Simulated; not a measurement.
# Dielectric response of LiF (110) films

How well do thin rocksalt LiF (110) films screen a perpendicular field?

Method: plane-wave DFT, PBEsol, built-in PAW, in the first sound run; inputs show where later runs differ.

### 1. The starting structure

The cell holds 10 atoms: 5 Li and 5 F. Its edges and angles: a = 2.850 Å, b = 4.030 Å, c = 23.699 Å, α = 90.0°, β = 90.0°, γ = 90.0°. It derives from LiF (rocksalt LiF). Vacuum lies along c.

### 2. Relaxation, 10 atoms, units 5

The structure is relaxed first, because levels and dipoles at a surface follow the positions of the outer atoms.

Input file input.yaml:

```yaml
crystal:
  lattice:
    - [2.84964033, 0.0, 0.0]
    - [0.0, 4.03, 0.0]
    - [0.0, 0.0, 23.6992806564]
  atoms:
    - { symbol: Li, position: [0.5, 0.5, 0.3797583619] }
    - { symbol: F, position: [0.5, 0.0, 0.3797583619] }
    - { symbol: Li, position: [0.0, 0.0, 0.4398791809] }
    - { symbol: F, position: [0.0, 0.5, 0.4398791809] }
    - { symbol: Li, position: [0.5, 0.5, 0.5] }
    - { symbol: F, position: [0.5, 0.0, 0.5] }
    - { symbol: Li, position: [0.0, 0.0, 0.5601208191] }
    - { symbol: F, position: [0.0, 0.5, 0.5601208191] }
    - { symbol: Li, position: [0.5, 0.5, 0.6202416381] }
    - { symbol: F, position: [0.5, 0.0, 0.6202416381] }
kpoints:
  mp_grid: { grid: [10, 6, 1] }
hamiltonian:
  xc: pbesol
scf:
  occupations: { method: fixed }
  convergence: { dr2_threshold: 1.0e-09 }
efield:
  axis: 3
  dipole_correction: true
  ramp_position: 0.97
  ramp_width: 0.06
relax:
  f_tol: 0.003
  max_steps: 100
output:
  write_potential: true
  write_density: true
  volumetric_format: npy
```

The run is started by

```
$ dft run input.yaml --threads 4 --pin off --max-ram 16384MiB --backend cpu --events-out ev --progress --plain --runs-dir out
```

Numbers of over 12 decimals in the logs are rounded to 6 here.

Log:

```text
Engine: dft, aarch64-unknown-linux-gnu
Pseudopotentials: kind: paw
Pseudopotential: Li, paw, valence charge 3, recommended cutoff 420 eV (normal), Li.paw
Pseudopotential: F, paw, valence charge 7, recommended cutoff 420 eV (normal), F.paw
Functional definition: PBEsol
  exchange = pbesol_x
  correlation = pbesol_c
Crystal: 10 atoms, lattice volume = 272.164 Å³
Basis set: ecut = 420 eV, 5335 PW (Γ), exchange–correlation on 40×54×320 points (8 copies of the dense FFT grid, shifted against one another)
Bands: 35, of which v1, the nominal top of the filled ones, is band 25 counted from 1 (24 counted from 0)
Symmetry: 4 space group operations
k-points: 24 of 60
Non-local potential: Li, projectors of the file, l = 0: 3, l = 1: 2, l = 2: 1
Non-local potential: F, projectors of the file, l = 0: 2, l = 1: 2, l = 2: 1
PAW form: soft (Blöchl's): semilocal exchange-correlation on the pseudo side does not see the compensation charge
PAW frozen core: F, regenerated for the run's functional, and the local potential with it (the file was generated under x = pbe(κ = 0.804, μ = 0.219515), c = pbe(β = 0.066725))
PAW one-centre angular grid: Li, 110 points (default); XC on 64 Gauss nodes
PAW one-centre angular grid: F, 110 points (default); XC on 64 Gauss nodes
Initial density: superposition of atomic densities (neutral atoms: chi_scale 0, normalization atom), corrected by the library's trained network
Initial wavefunctions: pseudopotential atomic-orbital guess
Functional: x = pbesol(κ = 0.804, μ = 0.123457), c = pbesol(β = 0.046)
SCF iter   1: F=—  HF=-5031.449466 eV  |F-HF|=—  |Δ(HF+E_count)|=         —  Δρ=7.45e-3  dr2=9.16e-2  ethr=1.77e-3  p=0.000 e·Å  D=1.53e-14 V/Å  ΔV_dip=-0.00 eV  dr2_dipole=3.81e-10  V_vac-E_F(+/−)=6.31/6.31 eV  ⟨swp⟩=5.2  Hψ=3193  notcnv=0  defer=178
efield: sawtooth ramp at fractional position 0.9700 (set: `efield.ramp_position`, or a place that a band, a saddle search or an elastic batch's reference lends), width 0.0600; the density the first Hamiltonian is built on has a dipole p = 0.000 e·Å; the dipole correction subtracts the counter field D = 1.53e-14 V/Å, which shifts the + side's vacuum level by -0.00 eV against the − side's; the planar-averaged density in the ramp window peaks in size at 7.4e-7 e/Å³
preconditioner: auto → Resta (q_TF=auto, 2.057 Å⁻¹)  ε∞=1.8  [insulator: Δε(μ)=5.388 eV  Ē_g=15.769 eV  n_scr=36 (ndim 8)  ℏωp=14.2 eV  f_vac=0.659  ε∞_Penn≈1.8  vacuum switching on, ρ_ref=1.8e-2 e/Å³]
SCF iter   2: F=—  HF=-5031.422764 eV  |F-HF|=—  |Δ(HF+E_count)|=   2.67e-2  Δρ=2.12e-3  dr2=5.58e-3  ethr=1.83e-4  p=0.000 e·Å  D=6.93e-6 V/Å  ΔV_dip=-0.00 eV  dr2_dipole=1.67e-10  V_vac-E_F(+/−)=6.56/6.56 eV  ⟨swp⟩=2.5  Hψ=1538  notcnv=0  defer=192
density mixer auto → msr1: gapped (density of states about μ 0.00 of a free-electron gas's, 36 screened modes)
SCF iter   3: F=—  HF=-5031.421006 eV  |F-HF|=—  |Δ(HF+E_count)|=   1.76e-3  Δρ=4.74e-4  dr2=4.43e-4  ethr=1.12e-5  p=0.000 e·Å  D=3.40e-6 V/Å  ΔV_dip=-0.00 eV  dr2_dipole=2.58e-11  V_vac-E_F(+/−)=6.48/6.48 eV  ⟨swp⟩=3.0  Hψ=1279  notcnv=0  defer=192
SCF iter   4: F=—  HF=-5031.420998 eV  |F-HF|=—  |Δ(HF+E_count)|=   7.93e-6  Δρ=2.67e-4  dr2=1.06e-4  ethr=8.85e-7  p=-0.000 e·Å  D=-1.43e-7 V/Å  ΔV_dip=0.00 eV  dr2_dipole=4.50e-14  V_vac-E_F(+/−)=6.48/6.48 eV  ⟨swp⟩=2.9  Hψ=1443  notcnv=0  defer=192
SCF iter   5: F=—  HF=-5031.420985 eV  |F-HF|=—  |Δ(HF+E_count)|=   1.31e-5  Δρ=6.84e-5  dr2=5.55e-6  ethr=2.12e-7  p=-0.000 e·Å  D=-2.39e-7 V/Å  ΔV_dip=0.00 eV  dr2_dipole=7.71e-14  V_vac-E_F(+/−)=6.47/6.47 eV  ⟨swp⟩=2.1  Hψ=1184  notcnv=0  defer=192
SCF iter   6: F=—  HF=-5031.420994 eV  |F-HF|=—  |Δ(HF+E_count)|=   9.74e-6  Δρ=4.43e-5  dr2=2.88e-6  ethr=1.11e-8  p=0.000 e·Å  D=3.23e-7 V/Å  ΔV_dip=-0.00 eV  dr2_dipole=2.76e-13  V_vac-E_F(+/−)=6.47/6.47 eV  ⟨swp⟩=2.1  Hψ=1277  notcnv=0  defer=192
SCF iter   7: F=—  HF=-5031.421008 eV  |F-HF|=—  |Δ(HF+E_count)|=   1.35e-5  Δρ=1.02e-5  dr2=1.52e-7  ethr=5.76e-9  p=0.000 e·Å  D=2.56e-8 V/Å  ΔV_dip=-0.00 eV  dr2_dipole=7.17e-15  V_vac-E_F(+/−)=6.47/6.47 eV  ⟨swp⟩=2.0  Hψ=1190  notcnv=0  defer=189
SCF iter   8: F=—  HF=-5031.421008 eV  |F-HF|=—  |Δ(HF+E_count)|=   4.56e-8  Δρ=1.93e-6  dr2=5.54e-9  ethr=3.05e-10  p=-0.000 e·Å  D=-2.32e-8 V/Å  ΔV_dip=0.00 eV  dr2_dipole=6.09e-15  V_vac-E_F(+/−)=6.47/6.47 eV  ⟨swp⟩=2.0  Hψ=1192  notcnv=0  defer=189
SCF iter   9: F=-5031.421008 eV  HF=-5031.421008 eV  |F-HF|=2.52e-10  |Δ(HF+E_count)|=   1.80e-9  Δρ=5.06e-7  dr2=3.42e-10  ethr=2.00e-12  p=-0.000 e·Å  D=-5.69e-8 V/Å  ΔV_dip=0.00 eV  dr2_dipole=1.15e-14  V_vac-E_F(+/−)=6.47/6.47 eV  ⟨swp⟩=7.2  Hψ=4078  notcnv=0
SCF 1 converged in 9 iterations: F = -5031.421008 eV  dr2 = 3.42e-10
  greatest PAW one-centre occupation: 1.000 electrons in one spin orbital (limit 2), on the Li atom at site 6 (counted from 0), in its partial waves of l = 0
relax step   1: F+E_penalty+E_count = -5031.42100780 eV  Δ(F+E_penalty+E_count) = +0.000e0 eV  max|allowed force component| = 7.059e-1 eV/Å  Δτ_max = 0.0000 Å  (9 SCF iters, accepted)
Initial density: handed on by an earlier stage of this run
Initial wavefunctions: those handed on with the density
iter 1 solved again at ethr=1.26e-5 eV; its pass at ethr=3.10e-3 eV (dr2=6.28e-3 eV) is discarded
SCF iter   1: F=—  HF=-5031.501416 eV  |F-HF|=—  |Δ(HF+E_count)|=         —  Δρ=1.11e-3  dr2=6.39e-3  ethr=1.26e-5  p=-0.000 e·Å  D=-5.69e-8 V/Å  ΔV_dip=0.00 eV  dr2_dipole=6.45e-15  V_vac-E_F(+/−)=6.52/6.52 eV  ⟨swp⟩=2.2  Hψ=3181  notcnv=0  defer=192
efield: sawtooth ramp at fractional position 0.9700 (set: `efield.ramp_position`, or a place that a band, a saddle search or an elastic batch's reference lends), width 0.0600; the density the first Hamiltonian is built on has a dipole p = -0.000 e·Å; the dipole correction subtracts the counter field D = -5.69e-8 V/Å, which shifts the + side's vacuum level by +0.00 eV against the − side's; the planar-averaged density in the ramp window peaks in size at 3.4e-7 e/Å³
preconditioner: auto → Resta (q_TF=auto, 2.057 Å⁻¹)  ε∞=1.8  [insulator: Δε(μ)=6.025 eV  Ē_g=16.178 eV  n_scr=36 (ndim 8)  ℏωp=14.2 eV  f_vac=0.662  ε∞_Penn≈1.8  vacuum switching on, ρ_ref=1.9e-2 e/Å³]
SCF iter   2: F=—  HF=-5031.503913 eV  |F-HF|=—  |Δ(HF+E_count)|=   2.50e-3  Δρ=6.20e-4  dr2=1.76e-3  ethr=1.26e-5  p=-0.000 e·Å  D=-2.70e-8 V/Å  ΔV_dip=0.00 eV  dr2_dipole=5.61e-16  V_vac-E_F(+/−)=6.66/6.66 eV  ⟨swp⟩=3.4  Hψ=1062  notcnv=0  defer=192  κ⁻¹=1.0e0(r=1)
[...]
SCF iter   8: F=—  HF=-5031.582814 eV  |F-HF|=—  |Δ(HF+E_count)|=   6.34e-8  Δρ=1.26e-6  dr2=2.07e-9  ethr=7.83e-11  p=-0.000 e·Å  D=-1.26e-7 V/Å  ΔV_dip=0.00 eV  dr2_dipole=6.95e-18  V_vac-E_F(+/−)=7.17/7.17 eV  ⟨swp⟩=2.0  Hψ=1166  notcnv=0  defer=191  κ⁻¹=2.1e-7(r=7)
SCF iter   9: F=-5031.582814 eV  HF=-5031.582814 eV  |F-HF|=5.58e-10  |Δ(HF+E_count)|=   4.84e-9  Δρ=5.27e-7  dr2=3.73e-10  ethr=2.00e-12  p=-0.000 e·Å  D=-1.24e-7 V/Å  ΔV_dip=0.00 eV  dr2_dipole=3.11e-14  V_vac-E_F(+/−)=7.17/7.17 eV  ⟨swp⟩=7.8  Hψ=4134  notcnv=0
SCF 3 converged in 9 iterations: F = -5031.582814 eV  dr2 = 3.73e-10
relax step   3: F+E_penalty+E_count = -5031.58281422 eV  Δ(F+E_penalty+E_count) = -7.695e-2 eV  max|allowed force component| = 6.716e-2 eV/Å  Δτ_max = 0.1258 Å  (9 SCF iters, accepted)
[...]
relax step   4: F+E_penalty+E_count = -5031.58543540 eV  Δ(F+E_penalty+E_count) = -2.621e-3 eV  max|allowed force component| = 1.312e-2 eV/Å  Δτ_max = 0.0237 Å  (8 SCF iters, accepted)
SCF iter   1: F=—  HF=-5031.585489 eV  |F-HF|=—  |Δ(HF+E_count)|=         —  Δρ=1.19e-4  dr2=9.56e-5  ethr=5.82e-7  p=0.000 e·Å  D=9.60e-8 V/Å  ΔV_dip=-0.00 eV  dr2_dipole=1.14e-13  V_vac-E_F(+/−)=7.16/7.16 eV  ⟨swp⟩=2.0  Hψ=1687  notcnv=0  defer=190
efield: sawtooth ramp at fractional position 0.9700 (set: `efield.ramp_position`, or a place that a band, a saddle search or an elastic batch's reference lends), width 0.0600; the density the first Hamiltonian is built on has a dipole p = 0.000 e·Å; the dipole correction subtracts the counter field D = 9.60e-8 V/Å, which shifts the + side's vacuum level by -0.00 eV against the − side's; the planar-averaged density in the ramp window peaks in size at 2.2e-6 e/Å³
preconditioner: auto → Resta (q_TF=auto, 2.057 Å⁻¹)  ε∞=1.7  [insulator: Δε(μ)=6.197 eV  Ē_g=16.467 eV  n_scr=36 (ndim 8)  ℏωp=14.2 eV  f_vac=0.667  ε∞_Penn≈1.7  vacuum switching on, ρ_ref=2.0e-2 e/Å³]
SCF iter   2: F=—  HF=-5031.585456 eV  |F-HF|=—  |Δ(HF+E_count)|=   3.33e-5  Δρ=4.55e-5  dr2=1.25e-5  ethr=1.91e-7  p=-0.000 e·Å  D=-1.91e-8 V/Å  ΔV_dip=0.00 eV  dr2_dipole=1.33e-14  V_vac-E_F(+/−)=7.15/7.15 eV  ⟨swp⟩=2.0  Hψ=1179  notcnv=0  defer=128  κ⁻¹=1.0e0(r=1)
density mixer auto → broyden: gapped, where msr1 would fit the directions that read negative (density of states about μ 0.00 of a free-electron gas's, 36 screened modes)
SCF iter   3: F=—  HF=-5031.585453 eV  |F-HF|=—  |Δ(HF+E_count)|=   2.61e-6  Δρ=1.16e-5  dr2=1.95e-7  ethr=2.49e-8  p=-0.000 e·Å  D=-7.91e-8 V/Å  ΔV_dip=0.00 eV  dr2_dipole=2.94e-15  V_vac-E_F(+/−)=7.15/7.15 eV  ⟨swp⟩=2.0  Hψ=1114  notcnv=0  defer=98  κ⁻¹=1.9e-2(r=2)
SCF iter   4: F=—  HF=-5031.585469 eV  |F-HF|=—  |Δ(HF+E_count)|=   1.56e-5  Δρ=5.47e-6  dr2=4.16e-8  ethr=3.90e-10  p=-0.000 e·Å  D=-9.55e-8 V/Å  ΔV_dip=0.00 eV  dr2_dipole=1.14e-15  V_vac-E_F(+/−)=7.15/7.15 eV  ⟨swp⟩=2.0  Hψ=1125  notcnv=0  defer=91  κ⁻¹=9.9e-4(r=3)
SCF iter   5: F=—  HF=-5031.585469 eV  |F-HF|=—  |Δ(HF+E_count)|=   3.35e-8  Δρ=1.13e-6  dr2=1.22e-9  ethr=8.31e-11  p=-0.000 e·Å  D=-1.20e-7 V/Å  ΔV_dip=0.00 eV  dr2_dipole=1.27e-15  V_vac-E_F(+/−)=7.15/7.15 eV  ⟨swp⟩=2.2  Hψ=1126  notcnv=0  defer=94  κ⁻¹=5.4e-5(r=4)
SCF iter   6: F=-5031.585469 eV  HF=-5031.585469 eV  |F-HF|=3.04e-10  |Δ(HF+E_count)|=  6.46e-11  Δρ=5.40e-7  dr2=2.27e-10  ethr=2.00e-12  p=-0.000 e·Å  D=-1.08e-7 V/Å  ΔV_dip=0.00 eV  dr2_dipole=2.75e-14  V_vac-E_F(+/−)=7.15/7.15 eV  ⟨swp⟩=7.0  Hψ=3952  notcnv=0
SCF 5 converged in 6 iterations: F = -5031.585469 eV  dr2 = 2.27e-10
relax step   5: F+E_penalty+E_count = -5031.58546897 eV  Δ(F+E_penalty+E_count) = -3.356e-5 eV  max|allowed force component| = 2.017e-3 eV/Å  Δτ_max = 0.0030 Å  (6 SCF iters, accepted)
NSCF: frozen V_eff on 24 k-points
the band table was solved once a step of the walk had ended and its energy, with any forces and stress, was formed, with the checks that follow a solve (5614 applications of the Hamiltonian). They found nothing against the state; the energy, forces and stress were not computed again (output.eigenvalues in the input reference)
WARN: The output density's exchange-correlation potential varies sharply where the density is thin. Do not read a vacuum level from v_tot or v_xc, or from such a field of the output density. On a cell that repeats whose density bears no net charge and no dipole along the vacuum's axis use v_es (v_loc + v_h of the components); under efield.dipole_correction with no amplitude use v_es + v_field, which holds any externa [...]
SCF converged after 6 iterations
Stability not checked: this state was not tested for a lower state beside it, because the mixer in use, unlike msr1, does not test its closes by its own steps (another_mixer; see scf.mixing.algorithm and scf.lower_state_search)
Free energy (F): -5031.585469 eV
Harris-Foulkes:  -5031.585469 eV  (|F-HF|=3.04e-10)
Internal energy: -5031.585469 eV  (E = F + TS)
E sigma→0 (E₀):  -5031.585469 eV
Fermi energy:    -4.511109 eV
Dipole field:    D = 0.000000 V/Å  (p = 0.000000 e·Å, saw-weighted, corrected)
Work function:   Φ+ = 7.1478 eV   Φ− = 7.1478 eV
Levels:          The Fermi level and band energies are counted from a zero that moves with the ramp; work functions are not
--- Per-component energies (eV) ---
  E_band       = -884.303822
  E_kinetic    = 1147.553404
  E_local      = -42415.260715  (includes V_loc(G=0)·N_el)
  E_nonlocal   = 203.965299
  E_hartree    = 20574.857495
  E_xc         = -450.655681
  E_vxc        = -581.715401  (∫ρ·V_xc dr)
  E_paw        = -1067.114584  (= ΣΔE_a)
  E_vpaw       = -388.572064  (= ΣTr[D̂ρ^β])
  E_aug_tail   = 0.010449  (compensation charges beyond the density's cutoff)
  E_efield     = 0.000000  (sawtooth field / dipole correction)
  E_vefield    = 0.000000  (∫n·V_field dr)
  E_ewald      = 16974.846653
  E_core_change = 0.212213  (= ΣΔE_core)
  E_smearing   = -0.000000  (= −TS)
  E_closure    = -0.000000  (closes the sum)
  Σ components = -5031.585469   (vs F -5031.585469, Δ=0.00e0)
--- Forces (eV/Å), atoms counted from 1 ---
  atom   1  Li     0.00000000     0.00000000     0.00133289
  atom   2  F      0.00000000     0.00000000    -0.00181057
  atom   3  Li     0.00000000     0.00000000     0.00182611
  atom   4  F      0.00000000     0.00000000    -0.00201750
  atom   5  Li     0.00000000     0.00000000     0.00000055
  atom   6  F      0.00000000     0.00000000    -0.00000091
  atom   7  Li     0.00000000     0.00000000    -0.00182529
  atom   8  F      0.00000000     0.00000000     0.00201655
  atom   9  Li     0.00000000     0.00000000    -0.00133237
  atom  10  F      0.00000000     0.00000000     0.00181055
  max |Σ_I F_I| component: 5.55e-9 eV/Å
--- Band table (eV; the first three rows and the last of 24) ---
  k-point 0: bands = [... 21 lower, -5.1404, -5.0327, -4.5112, -4.5111, 1.6744, 1.7249, 2.7654, 3.3201, ... 6 higher]
  k-point 1: bands = [... 21 lower, -5.1664, -5.0256, -4.5233, -4.5187, 1.9181, 1.9549, 3.0220, 3.5673, ... 6 higher]
  k-point 2: bands = [... 21 lower, -5.1706, -5.0331, -4.5488, -4.5317, 2.6024, 2.6205, 3.7816, 4.2892, ... 6 higher]
  k-point 23: bands = [... 21 lower, -5.3119, -5.3084, -5.2816, -4.7894, 4.7499, 5.3570, 6.3034, 7.5766, ... 6 higher]
--- Relaxed structure (5 steps of the walk, 5 accepted, 0 SCFs on fresh bases) ---
  F+E_penalty+E_count = -5031.58546897 eV   max|allowed force component| = 2.017e-3 eV/Å
  atoms:
    - { symbol: Li, position: [0.5, 0.500000, 0.387555] }
    - { symbol: F, position: [0.5, 0.0, 0.382515] }
    - { symbol: Li, position: [0.0, 0.0, 0.436979] }
    - { symbol: F, position: [0.0, 0.500000, 0.439329] }
    - { symbol: Li, position: [0.5, 0.500000, 0.500000] }
    - { symbol: F, position: [0.5, 0.0, 0.500000] }
    - { symbol: Li, position: [0.0, 0.0, 0.563021] }
    - { symbol: F, position: [0.0, 0.500000, 0.560671] }
    - { symbol: Li, position: [0.5, 0.500000, 0.612445] }
    - { symbol: F, position: [0.5, 0.0, 0.617485] }
```

Run time: 22 s. Hardware: 4 threads of Arm Neoverse V1, shared host; peak memory 0.59 GiB.

The steps of the relaxation:

```
step  energy less that of the first step (eV)  largest force component (eV/Å)
   1                                   0.0000                          0.7059
   2                                  -0.0849                          0.3774
   3                                  -0.1618                          0.0672
   4                                  -0.1644                          0.0131
   5                                  -0.1645                          0.0020
```

The run keeps the 4 symmetry operations that it works with, so distortions that break them were not tested.

The atoms that moved most (Å):

```
atom     dx     dy      dz  length
 Li9  0.000  0.000  -0.185   0.185
 Li1  0.000  0.000   0.185   0.185
 Li3  0.000  0.000  -0.069   0.069
 Li7  0.000  0.000   0.069   0.069
 F10  0.000  0.000  -0.065   0.065
  F2  0.000  0.000   0.065   0.065
  F4  0.000  0.000  -0.013   0.013
  F8  0.000  0.000   0.013   0.013
```

Final coordinates:

```cif
data_structure
_symmetry_space_group_name_H-M 'P 1'
_symmetry_Int_Tables_number 1
_cell_length_a 2.8496
_cell_length_b 4.0300
_cell_length_c 23.6993
_cell_angle_alpha 90.000
_cell_angle_beta 90.000
_cell_angle_gamma 90.000
_cell_volume 272.16
loop_
_atom_site_label
_atom_site_type_symbol
_atom_site_fract_x
_atom_site_fract_y
_atom_site_fract_z
_atom_site_occupancy
Li1 Li 0.50000 0.50000 0.38755 1
F2 F 0.50000 0.00000 0.38251 1
Li3 Li 0.00000 0.00000 0.43698 1
F4 F 0.00000 0.50000 0.43933 1
Li5 Li 0.50000 0.50000 0.50000 1
F6 F 0.50000 0.00000 0.50000 1
Li7 Li 0.00000 0.00000 0.56302 1
F8 F 0.00000 0.50000 0.56067 1
Li9 Li 0.50000 0.50000 0.61245 1
F10 F 0.50000 0.00000 0.61749 1
```

This step gave:

```yaml
gap_on_the_k_mesh: 6.186 eV
dipole_along_the_normal: 1.25e-7 e·Å
ionisation_energy_upper_face: 7.148 eV
electron_affinity_upper_face: 0.9623 eV
```

Running mean over 1.425 Å of the planar mean; the ramp of the sawtooth is left out. The electron's electrostatic potential energy less the highest filled level by z:

```
z (Å)  electron's electrostatic potential energy less the highest filled level (eV)
  3.0                                                                          7.15
  3.5                                                                          7.15
  4.0                                                                          7.15
  4.5                                                                          7.15
  5.0                                                                          7.15
  5.5                                                                          7.15
  6.0                                                                          7.15
  6.5                                                                          7.14
  7.0                                                                          7.11
  7.5                                                                          6.97
  8.0                                                                          5.98
  8.5                                                                          2.92
  9.0                                                                         0.485
  9.5                                                                        -0.637
 10.0                                                                        -0.748
 10.5                                                                       -0.0411
 11.0                                                                         0.295
 11.5                                                                         0.291
 12.0                                                                         0.241
 12.5                                                                         0.331
 13.0                                                                         0.129
 13.5                                                                        -0.475
 14.0                                                                        -0.844
 14.5                                                                       -0.0171
 15.0                                                                          1.69
 15.5                                                                          4.91
 16.0                                                                          6.80
 16.5                                                                          7.08
 17.0                                                                          7.13
 17.5                                                                          7.14
 18.0                                                                          7.15
 18.5                                                                          7.15
 19.0                                                                          7.15
 19.5                                                                          7.15
 20.0                                                                          7.15
 20.5                                                                          7.15
```

The relaxation took 5 steps and lowered the energy by 0.16 eV; the largest force on the free atoms ends at 0.0020 eV/Å.

The gap is 6.19 eV, with the valence edge 7.15 eV and the conduction edge 0.96 eV under the upper vacuum level.

(Continued in part 2 of 7.)

[Logs are printed without paths, hosts, clocks, repeated set-up lines and the standing remarks that a program may print on its own settings, such as how far it seeks lower states.]

[Hosts, paths, dates, database ids (printed as entryN), source tags and the programs' standing remarks are cut or masked in the printed files.]

[Maps of the electrostatic potential energy from the program leave out the sawtooth potential of an applied field or a dipole correction, so their vacuum need not be flat; planar profiles and work functions include it.]
